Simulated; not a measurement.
# Cl on Al(111): change of the work function, part 3 of 4

How does Cl on the fcc site change the work function of Al(111) as the layer fills?

Plane-wave DFT, PBE, built-in PAW (set soft_1); PAW set soft_1.

So far, work function, upper face (eV): step 2 (the clean slab) 4.02; step 3 (37 atoms, coverage 0.111 ML, cell 3x3) 4.27.

**4. The covered slab, k-mesh 6×6×1, coverage 0.25 ML**

System of this step: Cl/Al(111). The cell holds 17 atoms: 16 Al and 1 Cl. Cell: a = 5.728 Å, b = 5.728 Å, c = 26.551 Å, α = 90.0°, β = 90.0°, γ = 60.0°. Vacuum lies along c.

Another coverage, to see how the dipoles act on each other as their distance changes.

The input, input.yaml:

```yaml
crystal:
  lattice:
    - [5.7275649276, 0.0, 0.0]
    - [2.8637824638, 4.9602167292, 0.0]
    - [0.0, 0.0, 26.5509398453]
  atoms:
    - { symbol: Al, position: [0.0, 0.0, 0.3389710516] }
    - { symbol: Al, position: [0.1666666667, 0.1666666667, 0.4270383141] }
    - { symbol: Al, position: [0.3333333333, 0.3333333333, 0.5131070514] }
    - { symbol: Al, position: [0.0, 0.0, 0.6009796634] }
    - { symbol: Al, position: [0.0, 0.5, 0.3389710516] }
    - { symbol: Al, position: [0.1666666667, 0.6666666667, 0.4270383141] }
    - { symbol: Al, position: [0.3333333333, 0.8333333333, 0.5131070514] }
    - { symbol: Al, position: [0.0, 0.5, 0.6009796634] }
    - { symbol: Al, position: [0.5, 0.0, 0.3389710516] }
    - { symbol: Al, position: [0.6666666667, 0.1666666667, 0.4270383141] }
    - { symbol: Al, position: [0.8333333333, 0.3333333333, 0.5131070514] }
    - { symbol: Al, position: [0.5, 0.0, 0.6009796634] }
    - { symbol: Al, position: [0.5, 0.5, 0.3389710516] }
    - { symbol: Al, position: [0.6666666667, 0.6666666667, 0.4270383141] }
    - { symbol: Al, position: [0.8333333333, 0.8333333333, 0.5131070514] }
    - { symbol: Al, position: [0.5, 0.5, 0.6009796634] }
    - { symbol: Cl, position: [0.1666666667, 0.1666666667, 0.6610289484] }
kpoints:
  mp_grid: { grid: [6, 6, 1] }
hamiltonian:
  xc: pbe
  pseudopotentials: { kind: paw, paw: { folder: soft_1 } }
scf:
  occupations: { method: fermi_dirac, width: 0.1 }
  convergence: { dr2_threshold: 1.0e-08 }
efield:
  axis: 3
  dipole_correction: true
  ramp_position: 0.97
  ramp_width: 0.06
relax:
  f_tol: 0.02
  max_steps: 60
  constraints: [{ sites: [0, 1, 4, 5, 8, 9, 12, 13] }]
output:
  dos: { projected: true, e_range: [-8, 4] }
  write_potential: true
  write_density: true
  volumetric_format: npy
  elf: true
```

Launch:

```console
$ dft run input.yaml --threads 2 --pin off --max-ram 4096MiB --backend cpu --events-out ev --progress --plain --runs-dir out
```

Numbers of over 12 decimals in the logs are rounded to 6 here.

The program printed:

```text
[...]
Crystal: 17 atoms, lattice volume = 754.311 Å³
Basis set: ecut = 420 eV, 14813 PW (Γ), exchange–correlation on 80×80×360 points (8 copies of the dense FFT grid, shifted against one another)
Bands: 45, of which v1, the nominal top of the filled ones, is band 28 counted from 1 (27 counted from 0)
Symmetry: 6 space group operations
[...]
k-points: 7 of 36 (time reversal used)
[...]
SCF iter   1: F=—  HF=-9680.865173 eV  |F-HF|=—  |Δ(HF+E_count)|=         —  Δρ=1.83e-2  dr2=2.34e1  ethr=3.10e-3  p=0.000 e·Å  D=6.28e-10 V/Å  ΔV_dip=-0.00 eV  dr2_dipole=5.00e-1  V_vac-E_F(+/−)=6.45/6.45 eV  ⟨swp⟩=10.4  Hψ=1952  notcnv=0  defer=1
[...]
SCF iter  10: F=-9677.736444 eV  HF=-9677.736444 eV  |F-HF|=1.08e-9  |Δ(HF+E_count)|=   4.81e-8  Δρ=7.45e-7  dr2=9.17e-9  ethr=1.82e-11  p=0.097 e·Å  D=2.32e-2 V/Å  ΔV_dip=-0.62 eV  dr2_dipole=1.62e-10  V_vac-E_F(+/−)=3.42/4.03 eV  ⟨swp⟩=28.7  Hψ=2929  notcnv=0
SCF 1 converged in 10 iterations: F = -9677.736444 eV  dr2 = 9.17e-9
[...]
relax step   1: F+E_penalty+E_count = -9677.73644367 eV  Δ(F+E_penalty+E_count) = +0.000e0 eV  max|allowed force component| = 3.139e0 eV/Å  Δτ_max = 0.0000 Å  (10 SCF iters, accepted)
[...]
SCF iter   1: F=—  HF=-9678.217227 eV  |F-HF|=—  |Δ(HF+E_count)|=         —  Δρ=2.27e-3  dr2=2.34e-1  ethr=3.10e-4  p=0.097 e·Å  D=2.32e-2 V/Å  ΔV_dip=-0.62 eV  dr2_dipole=8.54e-2  V_vac-E_F(+/−)=3.44/4.06 eV  ⟨swp⟩=1.4  Hψ=1246  notcnv=0  defer=10
[...]
eigensolver tolerance schedule calibrated: the retry pair's looser diagonalisation under-reported the residual by θ = 0.27 (0.27/decade); ethr = c·dr2/N_el runs at the constant in force after the calibration composes with the one it found (an armed cap, an earlier calibration), c = 1.4e-2
[...]
SCF iter   2: F=—  HF=-9678.194913 eV  |F-HF|=—  |Δ(HF+E_count)|=   2.23e-2  Δρ=1.76e-3  dr2=4.14e-2  ethr=5.80e-5  p=0.052 e·Å  D=1.26e-2 V/Å  ΔV_dip=-0.33 eV  dr2_dipole=6.45e-5  V_vac-E_F(+/−)=3.70/4.03 eV  ⟨swp⟩=4.0  Hψ=885  notcnv=0  defer=10
[...]
SCF iter   8: F=-9678.183708 eV  HF=-9678.183708 eV  |F-HF|=5.79e-9  |Δ(HF+E_count)|=   2.51e-8  Δρ=2.75e-7  dr2=1.34e-9  ethr=2.48e-12  p=0.053 e·Å  D=1.28e-2 V/Å  ΔV_dip=-0.34 eV  dr2_dipole=2.37e-11  V_vac-E_F(+/−)=3.68/4.02 eV  ⟨swp⟩=17.4  Hψ=2274  notcnv=0
SCF 2 converged in 8 iterations: F = -9678.183708 eV  dr2 = 1.34e-9
[...]
relax step   2: F+E_penalty+E_count = -9678.18370834 eV  Δ(F+E_penalty+E_count) = -4.473e-1 eV  max|allowed force component| = 1.612e0 eV/Å  Δτ_max = 0.0957 Å  (8 SCF iters, accepted)
[...]
SCF iter   8: F=-9678.387503 eV  HF=-9678.387503 eV  |F-HF|=1.66e-8  |Δ(HF+E_count)|=   2.12e-7  Δρ=5.79e-7  dr2=5.09e-9  ethr=1.51e-12  p=-0.030 e·Å  D=-7.10e-3 V/Å  ΔV_dip=0.19 eV  dr2_dipole=8.12e-12  V_vac-E_F(+/−)=4.18/3.99 eV  ⟨swp⟩=17.9  Hψ=2751  notcnv=0
SCF 3 converged in 8 iterations: F = -9678.387503 eV  dr2 = 5.09e-9
[...]
relax step   3: F+E_penalty+E_count = -9678.38750286 eV  Δ(F+E_penalty+E_count) = -2.038e-1 eV  max|allowed force component| = 5.624e-1 eV/Å  Δτ_max = 0.2000 Å  (8 SCF iters, accepted)
[...]
relax step   4: F+E_penalty+E_count = -9678.41936418 eV  Δ(F+E_penalty+E_count) = -3.186e-2 eV  max|allowed force component| = 1.831e-1 eV/Å  Δτ_max = 0.2000 Å  (8 SCF iters, accepted)
[...]
relax step   5: F+E_penalty+E_count = -9678.42392803 eV  Δ(F+E_penalty+E_count) = -4.564e-3 eV  max|allowed force component| = 4.248e-2 eV/Å  Δτ_max = 0.0610 Å  (7 SCF iters, accepted)
[...]
relax step   6: F+E_penalty+E_count = -9678.42395699 eV  Δ(F+E_penalty+E_count) = -2.896e-5 eV  max|allowed force component| = 2.381e-2 eV/Å  Δτ_max = 0.0237 Å  (6 SCF iters, accepted)
SCF iter   1: F=—  HF=-9678.424528 eV  |F-HF|=—  |Δ(HF+E_count)|=         —  Δρ=2.17e-4  dr2=2.85e-3  ethr=8.81e-5  p=-0.091 e·Å  D=-2.18e-2 V/Å  ΔV_dip=0.58 eV  dr2_dipole=2.11e-4  V_vac-E_F(+/−)=4.57/3.99 eV  ⟨swp⟩=2.4  Hψ=700  notcnv=0  defer=10
[...]
SCF iter   6: F=-9678.424338 eV  HF=-9678.424338 eV  |F-HF|=8.61e-9  |Δ(HF+E_count)|=   4.88e-8  Δρ=4.28e-7  dr2=1.99e-9  ethr=1.82e-11  p=-0.092 e·Å  D=-2.20e-2 V/Å  ΔV_dip=0.58 eV  dr2_dipole=5.22e-11  V_vac-E_F(+/−)=4.57/3.98 eV  ⟨swp⟩=13.3  Hψ=2221  notcnv=0
SCF 7 converged in 6 iterations: F = -9678.424338 eV  dr2 = 1.99e-9
relax step   7: F+E_penalty+E_count = -9678.42433832 eV  Δ(F+E_penalty+E_count) = -3.813e-4 eV  max|allowed force component| = 1.291e-3 eV/Å  Δτ_max = 0.0101 Å  (6 SCF iters, accepted)
[...]
WARN: The output density's exchange-correlation potential varies sharply where the density is thin. Do not read a vacuum level from v_tot or v_xc, or from such a field of the output density. On a cell that repeats whose density bears no net charge and no dipole along the vacuum's axis use v_es (v_loc + v_h of the components); under efield.dipole_correction with no amplitude use v_es + v_field, which holds any externa [...]
SCF converged after 6 iterations
Free energy (F): -9678.424338 eV
[...]
Internal energy: -9678.189094 eV  (E = F + TS)
E sigma→0 (E₀):  -9678.306716 eV
Entropy (-TS):   -0.235245 eV (-13.838 meV/atom)
Fermi energy:    0.342336 eV
Dipole field:    D = -0.021979 V/Å  (p = -0.091623 e·Å, saw-weighted, corrected)
Work function:   Φ+ = 4.5654 eV   Φ− = 3.9818 eV
[...]
--- Forces (eV/Å), atoms counted from 1 ---
  atom   1  Al    -0.06288078    -0.03630424     0.02747514
  atom   2  Al     0.00000000     0.00000000     0.02622638
  atom   3  Al     0.00005978     0.00003451     0.00023371
  atom   4  Al    -0.00040583    -0.00023430    -0.00051467
  atom   5  Al     0.00000000     0.07260847     0.02747514
  atom   6  Al     0.08722329    -0.05035839    -0.04079082
  atom   7  Al     0.00000000    -0.00006902     0.00023371
  atom   8  Al     0.00000000     0.00046861    -0.00051467
  atom   9  Al     0.06288078    -0.03630424     0.02747514
  atom  10  Al    -0.00000000     0.10071678    -0.04079082
  atom  11  Al    -0.00005978     0.00003451     0.00023371
  atom  12  Al     0.00040583    -0.00023430    -0.00051467
  atom  13  Al    -0.00000000     0.00000000     0.01195072
  atom  14  Al    -0.08722329    -0.05035839    -0.04079082
  atom  15  Al    -0.00000000     0.00000000     0.00129070
  atom  16  Al    -0.00000000     0.00000000     0.00106126
  atom  17  Cl     0.00000000    -0.00000000     0.00026597
  max |Σ_I F_I| component: 5.13e-6 eV/Å
--- Band table (eV; the first three rows and the last of 7) ---
  k-point 0: bands = [... 24 lower, -1.5125, -1.5125, -1.1957, 0.0133, 0.2703, 0.3397, 0.3397, 0.6558, ... 13 higher]
  k-point 1: bands = [... 24 lower, -0.9671, -0.8633, -0.6181, -0.2060, -0.1049, 0.1589, 0.4431, 1.1683, ... 13 higher]
  k-point 2: bands = [... 24 lower, -0.5166, -0.2476, 0.1395, 0.5566, 0.6066, 0.8376, 0.9938, 1.4465, ... 13 higher]
  k-point 6: bands = [... 24 lower, -0.6695, -0.2868, 0.1874, 0.7206, 1.7114, 1.7549, 2.0846, 2.2928, ... 13 higher]
--- Relaxed structure (7 steps of the walk, 7 accepted, 0 SCFs on fresh bases) ---
  F+E_penalty+E_count = -9678.42433832 eV   max|allowed force component| = 1.291e-3 eV/Å
  atoms:
[...]
- { symbol: Al, position: [0.166667, 0.166667, 0.4270383141] }
    - { symbol: Al, position: [0.331479, 0.331479, 0.513809] }
    - { symbol: Al, position: [-0.0041983, -0.0041983, 0.601689] }
    - { symbol: Al, position: [2.7755575615628914e-17, 0.500000, 0.3389710516] }
    - { symbol: Al, position: [0.166667, 0.666667, 0.4270383141] }
    - { symbol: Al, position: [0.331479, 0.837041, 0.513809] }
    - { symbol: Al, position: [-0.0041983, 0.508397, 0.601689] }
    - { symbol: Al, position: [0.500000, -1.7959490104491818e-17, 0.3389710516] }
    - { symbol: Al, position: [0.666667, 0.166667, 0.4270383141] }
    - { symbol: Al, position: [0.837041, 0.331479, 0.513809] }
    - { symbol: Al, position: [0.508397, -0.0041983, 0.601689] }
    - { symbol: Al, position: [0.5, 0.500000, 0.3389710516] }
    - { symbol: Al, position: [0.666667, 0.666667, 0.4270383141] }
    - { symbol: Al, position: [0.833333, 0.833333, 0.511403] }
    - { symbol: Al, position: [0.5, 0.500000, 0.598462] }
    - { symbol: Cl, position: [0.166667, 0.166667, 0.677809] }
```

Wall time 75 s (2 threads of Arm Neoverse V1, shared host); peak memory 0.87 GiB; 2.5 min of CPU time.

Step by step:

| step | energy less that of the first step (eV) | largest force component (eV/Å) |
| --- | --- | --- |
| 1 | 0.0000 | 3.1388 |
| 2 | -0.4473 | 1.6116 |
| 3 | -0.6511 | 0.5624 |
| 4 | -0.6829 | 0.1831 |
| 5 | -0.6875 | 0.0425 |
| 6 | -0.6875 | 0.0238 |
| 7 | -0.6879 | 0.0013 |

Forces are held to the 6 operations that the run works with; a distortion that breaks them can't arise in this run.

The atoms that moved most (Å):

| atom | dx | dy | dz | length |
| --- | --- | --- | --- | --- |
| Cl17 | 0.000 | 0.000 | 0.446 | 0.446 |
| Al16 | 0.000 | 0.000 | -0.067 | 0.067 |
| Al4 | -0.036 | -0.021 | 0.019 | 0.046 |
| Al8 | 0.000 | 0.042 | 0.019 | 0.046 |
| Al12 | 0.036 | -0.021 | 0.019 | 0.046 |
| Al15 | 0.000 | 0.000 | -0.045 | 0.045 |
| Al11 | 0.016 | -0.009 | 0.019 | 0.026 |
| Al3 | -0.016 | -0.009 | 0.019 | 0.026 |

The relaxed structure:

```xyz
17
Lattice="5.7276 0.0000 0.0000 2.8638 4.9602 0.0000 0.0000 0.0000 26.5509" Properties=species:S:1:pos:R:3
Al    0.0000    0.0000    9.0000
Al    1.4319    0.8267   11.3383
Al    2.8479    1.6442   13.6421
Al   -0.0361   -0.0208   15.9754
Al    1.4319    2.4801    9.0000
Al    2.8638    3.3068   11.3383
Al    4.2957    4.1519   13.6421
Al    1.4319    2.5218   15.9754
Al    2.8638    0.0000    9.0000
Al    4.2957    0.8267   11.3383
Al    5.7435    1.6442   13.6421
Al    2.8999   -0.0208   15.9754
Al    4.2957    2.4801    9.0000
Al    5.7276    3.3068   11.3383
Al    7.1595    4.1335   13.5782
Al    4.2957    2.4801   15.8897
Cl    1.4319    0.8267   17.9965
```

This step gave:

```
energy at zero smearing        : -9678.3067 eV
work function, upper face      : 4.565 eV
work function, lower face      : 3.982 eV
dipole along the normal        : -0.09162 e·Å
step between the vacuum levels : 0.5836 eV
```

The density of states has structure finer than the step of the table below, so its rows give means over 0.25 eV, whole bins alone (the curve runs from -8 to 1.98 eV). Peaks (eV: height): -4.690: 11.6, -2.890: 13.7, -2.500: 11.9, -0.420: 11.7, 0.240: 12.8, 0.810: 12.5, 1.110: 16.5.

The density of states by energy, zero at the Fermi level; means over each step:

| energy (eV) | density of states (states/eV a cell) |
| --- | --- |
| -7.75 | 5.15 |
| -7.50 | 4.25 |
| -7.25 | 3.28 |
| -7.00 | 3.02 |
| -6.75 | 4.11 |
| -6.50 | 5.01 |
| -6.25 | 6.35 |
| -6.00 | 3.93 |
| -5.75 | 4.06 |
| -5.50 | 6.63 |
| -5.25 | 7.08 |
| -5.00 | 6.48 |
| -4.75 | 7.53 |
| -4.50 | 8.40 |
| -4.25 | 4.85 |
| -4.00 | 5.40 |
| -3.75 | 7.75 |
| -3.50 | 4.17 |
| -3.25 | 7.74 |
| -3.00 | 7.26 |
| -2.75 | 4.51 |
| -2.50 | 7.60 |
| -2.25 | 7.23 |
| -2.00 | 6.45 |
| -1.75 | 5.49 |
| -1.50 | 5.16 |
| -1.25 | 7.17 |
| -1.00 | 7.39 |
| -0.75 | 4.27 |
| -0.50 | 8.34 |
| -0.25 | 6.95 |
| 0.00 | 7.15 |
| 0.25 | 8.24 |
| 0.50 | 6.03 |
| 0.75 | 7.69 |
| 1.00 | 9.60 |
| 1.25 | 7.13 |
| 1.50 | 6.51 |
| 1.75 | 7.77 |

Projected DOS per atom over height of the atomic layer and energy from the Fermi level. Layers: Al4 Al4 Al4 Al4 Cl from below.

Values in states/eV, 22 rows by 5 columns, each cell a mean:
```
0.44 0.40 0.39 0.45 0.15
0.46 0.38 0.39 0.41 0.15
0.51 0.46 0.43 0.49 0.17
0.48 0.37 0.35 0.45 0.15
0.45 0.34 0.34 0.43 0.17
0.51 0.40 0.38 0.40 0.15
0.40 0.41 0.39 0.36 0.19
0.40 0.32 0.33 0.33 0.22
0.43 0.30 0.30 0.36 0.25
0.44 0.40 0.41 0.43 0.33
0.33 0.42 0.41 0.32 0.33
0.41 0.31 0.34 0.33 0.69
0.40 0.35 0.34 0.31 0.84
0.26 0.25 0.21 0.19 1.44
0.36 0.37 0.41 0.31 2.60
0.30 0.28 0.29 0.39 1.86
0.30 0.25 0.25 0.34 1.30
0.23 0.24 0.25 0.24 0.61
0.29 0.35 0.35 0.35 0.45
0.19 0.20 0.20 0.21 0.24
0.18 0.24 0.24 0.20 0.14
0.24 0.29 0.28 0.26 0.13
```
Columns: height of the atomic layer (Å) from 9 to 18.0 (not evenly spaced); rows upwards: energy from the Fermi level (eV) from -7.96 to 1.95.

ELF in the ca plane at fractional y = 0.167, with atoms of Al and Cl within 0.2 Å of it. It is the smooth field of the valence electrons, not physical close to the nuclei.

Ten even steps from '0' (0.00) to '9' (0.88), each cell a mean:
```
65555666555556666776533577763200000000000000
65555666555556666777652123321000000000000000
76566655666666655578874100000000000000000000
76566311476666533468875200000000000000000000
65565141377665422357876310000000000000000000
66566111376665432357875310000000000000000000
76566533566666544568874100000000000000000000
76556666655666665677763111110000000000000000
65555666555555666776542345542100000000000000
76556666655666666776534789875210000000000000
76566533566676544565437999997410000000000000
66565111366666433454338966998520000000000000
65565141367665422344248844998520000000000000
76566311466676533455337988997520000000000000
76556655666676655676435899986310000000000000
```
Columns run along c (16.0 Å, from fractional 0.34 to 0.94 of the cell), rows up along a (5.7 Å). Atoms in or near the plane, at fractional coordinates: Al at (0.43, 0.17), Al at (0.43, 0.67), Cl at (0.68, 0.17).

Valence density in the ca plane at fractional y = 0.167, with atoms of Al and Cl within 0.2 Å of it. It is the smooth field of the valence electrons, not physical close to the nuclei.

Ten steps, logarithmic in the rise over the least value, from '0' (0.0 e/Å³) to '9' (1.6 e/Å³), each cell a mean:
```
55555555555555555555555555432000000000000000
55555555555555555555544333210000000000000000
55555555555555555555543221100000000000000000
55555544555555544555543210000000000000000000
55555433555555544455543210000000000000000000
55555434555555544455543210000000000000000000
55555555555555555555543211000000000000000000
55555555555555555555544322110000000000000000
55555555555555555555554444321000000000000000
55555555555555555555555677642100000000000000
55555555555555555555557899864200000000000000
55555434555555544455558999985210000000000000
55555433555555544455568998985310000000000000
55555544555555544555557999975210000000000000
55555555555555555555556788753100000000000000
```
Columns run along c (16.0 Å, from fractional 0.34 to 0.94 of the cell), rows up along a (5.7 Å). Atoms in or near the plane, at fractional coordinates: Al at (0.43, 0.17), Al at (0.43, 0.67), Cl at (0.68, 0.17).

Electrostatic potential energy in the ca plane at fractional y = 0.167, with atoms of Al and Cl within 0.2 Å of it. With pseudopotentials it is smooth inside the atoms' cores, unlike the true potential.

Ten even steps from '0' (-17 eV) to '9' (5 eV), each cell a mean:
```
13678767787411367631257888999999999999999999
13678766787411367631257899999999999999999999
45776312477644577754568999999999999999999999
77773142157777788877788999999999999999999999
88861498137888888888889999999999999999999999
78862286147877888877889999999999999999999999
56775111267766778765678999999999999999999999
24677645677522477642368899999999999999999999
13678777787411367531257899999999999999999999
24677545677522467643467766899999999999999999
66775111267755678766677300279999999999999999
78862276147877888887774000048999999999999999
88861498137888889888773000038999999999999999
77773042157777788877776000059999999999999999
45776312577644578754567633589999999999999999
```
Columns run along c (16.0 Å, from fractional 0.34 to 0.94 of the cell; values clipped at the 3rd and 97th percentile), rows up along a (5.7 Å). Atoms in or near the plane, at fractional coordinates: Al at (0.43, 0.17), Al at (0.43, 0.67), Cl at (0.68, 0.17).

The relaxation took 7 steps and lowered the energy by 0.69 eV; the largest force on the free atoms ends at 0.0013 eV/Å.

By hand: a sheet of dipoles makes a step −p/(ε₀A) in the electron's potential. With e/ε₀ = 180.95 V·Å, p = -0.09162 e·Å and A = 28.41 Å², that is −180.95 × (-0.09162) / 28.41 = +0.584 eV, and the two vacuum levels of the run differ by +0.584 eV.

The covered face has 4.57 eV, +0.55 eV against the clean one; the bare back face has moved by -0.04 eV, a measure of how thin the slab is.

**5. Adsorbate added, k-mesh 6×6×1, coverage 0.5 ML**

System of this step: Cl/Al(111). The cell holds 18 atoms: 16 Al and 2 Cl. Its edges and angles: a = 5.728 Å, b = 5.728 Å, c = 26.551 Å, α = 90.0°, β = 90.0°, γ = 60.0°. Vacuum lies along c.

Another coverage, to see how the dipoles act on each other as their distance changes.

input.yaml: that of step 4 with these lines changed.

```diff
@@ -23,2 +23,3 @@
     - { symbol: Cl, position: [0.1666666667, 0.1666666667, 0.6610289484] }
+    - { symbol: Cl, position: [0.6666666667, 0.1666666667, 0.6610289484] }
 kpoints:
```

The program printed:

```text
[...]
Crystal: 18 atoms, lattice volume = 754.311 Å³
Basis set: ecut = 420 eV, 14813 PW (Γ), exchange–correlation on 80×80×360 points (8 copies of the dense FFT grid, shifted against one another)
Bands: 49, of which v1, the nominal top of the filled ones, is band 31 counted from 1 (30 counted from 0)
Symmetry: 4 space group operations
[...]
- { symbol: Al, position: [0.500000, 0.500000, 0.338971] }
    - { symbol: Al, position: [0.666667, 0.6666666667, 0.427038] }
    - { symbol: Al, position: [0.830939, 0.838123, 0.512518] }
    - { symbol: Al, position: [0.495732, 0.508535, 0.599193] }
    - { symbol: Cl, position: [0.161372, 0.177256, 0.673040] }
    - { symbol: Cl, position: [0.661372, 0.177256, 0.673040] }
[key lines of the parts left out:]
SCF converged after 6 iterations
Free energy (F): -10759.000461 eV
Fermi energy:    0.634422 eV
Dipole field:    D = -0.017233 V/Å  (p = -0.071837 e·Å, saw-weighted, corrected)
Work function:   Φ+ = 4.4887 eV   Φ− = 4.0311 eV
```

It took 1.9 min on 2 threads; peak memory 1.1 GiB.

[end of part 3 of 4]

[Logs are printed without paths, hosts, clocks, repeated set-up lines and the standing remarks that a program may print on its own settings, such as how far it seeks lower states.]

[Hosts, paths, dates, database ids (printed as entryN), source tags and the programs' standing remarks are cut or masked in the printed files.]

[Maps of the electrostatic potential energy from the program leave out the sawtooth potential of an applied field or a dipole correction, so their vacuum need not be flat; planar profiles and work functions include it.]

[The density of states shown here was stored with 400 of the rows of the run's finer table, so its peaks can read low, often by over a quarter, or be missed, and its means over a window can be off by a tenth or more.]
